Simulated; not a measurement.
# Simulated STM of Co monolayer on Ir(111), started ferromagnetic, part 2 of 2

What would an STM show on Co monolayer on Ir(111), started ferromagnetic at several biases?

Plane-wave DFT, PBE, built-in PAW (the session's first sound run).

So far, work function, upper face (eV): step 2 (relaxing the slab) 4.78.

## (3) Band densities for the images (continued)

Band density in the ca plane at fractional y = 0.000, with atoms of Ir and Co within 0.2 Å of it.

Ten steps, logarithmic in the rise over the least value, from '0' (0.0 Å⁻³) to '9' (1.3 Å⁻³), each cell a mean:
```
00001344431000000000001478631000000000000000
21101233320011110012111233321000000000000000
33210011100123211123210111110000000000000000
33310001000233211123321011110000000000000000
22210122210122210122211122211000000000000000
11001344421011100011101356421000000000000000
00001344421000000000001489731000000000000000
00001344431000000000001478631000000000000000
21101233320011110012111233321000000000000000
33210011100123211123210111110000000000000000
33310001000233211123321011110000000000000000
22210122210122210122211122211000000000000000
11001344421011100011101356421000000000000000
00001344421000000000001489731000000000000000
```
Columns run along c (16.0 Å, from fractional 0.32 to 0.94 of the cell), rows up along a (5.4 Å). Atoms in or near the plane, at fractional coordinates: Ir at (0.42, 0.00), Ir at (0.42, 0.50), Co at (0.67, 0.00), Co at (0.67, 0.50).

By hand: a state at energy E under a flat barrier decays with κ = 0.512 √(barrier in eV) Å⁻¹. For the window at +0.05 V the mean barrier is 4.76 − (+0.03) = 4.73 eV, so κ = 1.11 Å⁻¹ for states at the zone centre; the fit gives 1.13 Å⁻¹. The two agree.

Over the biases and setpoints the corrugation runs from 9.3e-4 to 0.058 Å.

## (4) A changed input

A run with a changed input: it repeats the earlier run that gave the images with kpoints.mp_grid.grid from [12, 24, 1] to [3, 6, 1]; its output block differs too.

Contents of input.yaml:

```yaml
crystal:
  lattice:
    - [5.4305800795, 0.0, 0.0]
    - [1.3576450199, 2.3515101531, 0.0]
    - [0.0, 0.0, 25.7265878986]
  atoms:
    - { symbol: Ir, position: [0.33333333, 0.66666667, 0.3303974874] }
    - { symbol: Ir, position: [0.83333333, 0.66666667, 0.3303974874] }
    - { symbol: Ir, position: [0.0, 0.0, 0.4165738992] }
    - { symbol: Ir, position: [0.5, 0.0, 0.4165738992] }
    - { symbol: Ir, position: [0.1666666638, 0.3333333362, 0.5030914125] }
    - { symbol: Ir, position: [0.6666666638, 0.3333333362, 0.5030914125] }
    - { symbol: Ir, position: [0.3333333393, 0.6666666607, 0.5912874553] }
    - { symbol: Ir, position: [0.8333333393, 0.6666666607, 0.5912874553] }
    - { symbol: Co, position: [1.02e-08, -1.02e-08, 0.6700324483], spin: 3.0 }
    - { symbol: Co, position: [0.5000000102, -1.02e-08, 0.6700324483], spin: 3.0 }
magnetization:
  spin_polarized: true
kpoints:
  mp_grid: { grid: [3, 6, 1] }
hamiltonian:
  xc: pbe
scf:
  occupations: { method: fermi_dirac, width: 0.05 }
  convergence: { dr2_threshold: 1.0e-09 }
  n_extra_bands: 22
efield:
  axis: 3
  dipole_correction: true
  ramp_position: 0.97
  ramp_width: 0.06
output:
  band_densities: [{ e_range: [-0.4, 0] }, { e_range: [0, 0.4] }]
  write_potential: true
  write_density: true
  volumetric_format: npy
```

Command:

```bash
$ dft run input.yaml --threads 4 --pin off --max-ram 6144MiB --backend cpu --events-out ev --progress --plain --runs-dir out
```

Run time: 31 s. Hardware: 4 threads of Arm Neoverse V2, shared host; peak memory 1.3 GiB.

```csv
quantity,this run,earlier run,difference
"work function, upper face (eV)",4.697,4.757,-0.060
"work function, lower face (eV)",5.418,5.494,-0.076
dipole along the normal (e·Å),0.05089,0.05200,-0.0011
total moment (μB),3.198,3.786,-0.59
decay constant at -0.4 V (Å⁻¹),1.122,1.116,0.0060
"corrugation at -0.4 V, setpoint from 3 Å (Å)",0.02151,0.01284,0.0087
"corrugation at -0.4 V, setpoint from 3 Å, polarised tip (Å)",0.02282,0.01754,0.0053
decay constant at +0.4 V (Å⁻¹),1.057,1.106,-0.048
"corrugation at +0.4 V, setpoint from 3 Å (Å)",0.04545,0.04201,0.0034
```

What moves beyond 0.01 in its unit (for the dipole 0.5 % and 5e-5 e·Å, for corrugations under 0.1 Å a tenth of their size): total moment (-0.588 μB), work function, lower face (-0.0755 eV), work function, upper face (-0.0597 eV), decay constant at +0.4 V (-0.0484 Å⁻¹) and dipole along the normal (-0.00112 e·Å), among others.

The change shows in the results, which are not taken further.

## (5) Varying the input

Another changed input: it repeats the earlier run that gave the images with scf.mixing.preconditioner to kerker_dos and kpoints.mp_grid.grid from [12, 24, 1] to [15, 30, 1]; its output block differs too.

Changes to input.yaml since step 4:

```diff
@@ -19,3 +19,3 @@
 kpoints:
-  mp_grid: { grid: [3, 6, 1] }
+  mp_grid: { grid: [15, 30, 1] }
 hamiltonian:
@@ -26,2 +26,3 @@
   n_extra_bands: 22
+  mixing: { preconditioner: kerker_dos }
 efield:
```

Elapsed: 26 min, on 4 threads; peak memory 5.1 GiB.

Residual by cycle:

cycle, log10 residual and a bar from the least value:
```
        1        0.9 ##############################
       10       -0.7 #####################
       19       -1.0 ###################
       28       -1.6 ################
       37       -1.7 ###############
       46       -2.3 ############
       55       -2.6 ##########
       64       -3.2 #######
       73       -3.3 ######
       82       -3.4 ######
       91       -3.5 #####
      100       -4.4
```

The run stopped without converging, so none of its numbers is a property of the system.

After 100 cycles the residual stands at 3.8e-5, still falling.

The program's message: “Error: did not converge after 100 iterations: dr2 = 3.77e-5 (threshold 1.00e-9), under the density mixer `broyden`, which `scf.mixing.algorithm: auto` chose by the deck's other keys (type `scf.mixing. …”

## (6) Results

| Quantity | Value |
| --- | --- |
| work function | 4.76 eV |
| filled states, sample bias -0.05 V, setpoint the mean density at 3 Å | corrugation 0.025 Å, highest over Co |
| filled states, sample bias -0.05 V, setpoint the mean density at 5 Å | corrugation 9.3e-4 Å, too flat to name a site |
| filled states, sample bias -0.4 V, setpoint the mean density at 3 Å | corrugation 0.013 Å, highest over Co |
| filled states, sample bias -0.4 V, setpoint the mean density at 5 Å | corrugation 0.0012 Å, too flat to name a site |
| filled states, sample bias -1.2 V, setpoint the mean density at 3 Å | corrugation 0.015 Å, highest over Ir |
| filled states, sample bias -1.2 V, setpoint the mean density at 5 Å | corrugation 0.0031 Å, too flat to name a site |
| empty states, sample bias +0.05 V, setpoint the mean density at 3 Å | corrugation 0.030 Å, highest over Co |
| empty states, sample bias +0.05 V, setpoint the mean density at 5 Å | corrugation 9.3e-4 Å, too flat to name a site |
| empty states, sample bias +0.4 V, setpoint the mean density at 3 Å | corrugation 0.042 Å, highest over Co |
| empty states, sample bias +0.4 V, setpoint the mean density at 5 Å | corrugation 0.0016 Å, too flat to name a site |
| empty states, sample bias +1.2 V, setpoint the mean density at 3 Å | corrugation 0.058 Å, highest over Co |
| empty states, sample bias +1.2 V, setpoint the mean density at 5 Å | corrugation 0.0029 Å, too flat to name a site |

The bright spots lie over Co or, by bias and height, over Ir in the filled states and over Co in the empty states, with corrugations from 9.3e-4 to 0.058 Å. Between 3 and 5 Å the density falls as exp(−2κz) with κ from 1.08 to 1.17 Å⁻¹, so the current drops by a factor of 8.7 to 10 per ångström. Windows of 0.1 eV or less hold few states of the mesh, so their images are sensitive to sampling. The Tersoff-Hamann model takes an s-wave tip and leaves out forces between tip and sample. The in-plane cell was held at the value typed in, not relaxed. The magnetic order is the one reached from the typed start; other orders were not compared. Spin-orbit coupling is left out, which matters for the bands of elements this heavy.

[Logs are printed without paths, hosts, clocks, repeated set-up lines and the standing remarks that a program may print on its own settings, such as how far it seeks lower states.]

[Hosts, paths, dates, database ids (printed as entryN), source tags and the programs' standing remarks are cut or masked in the printed files.]
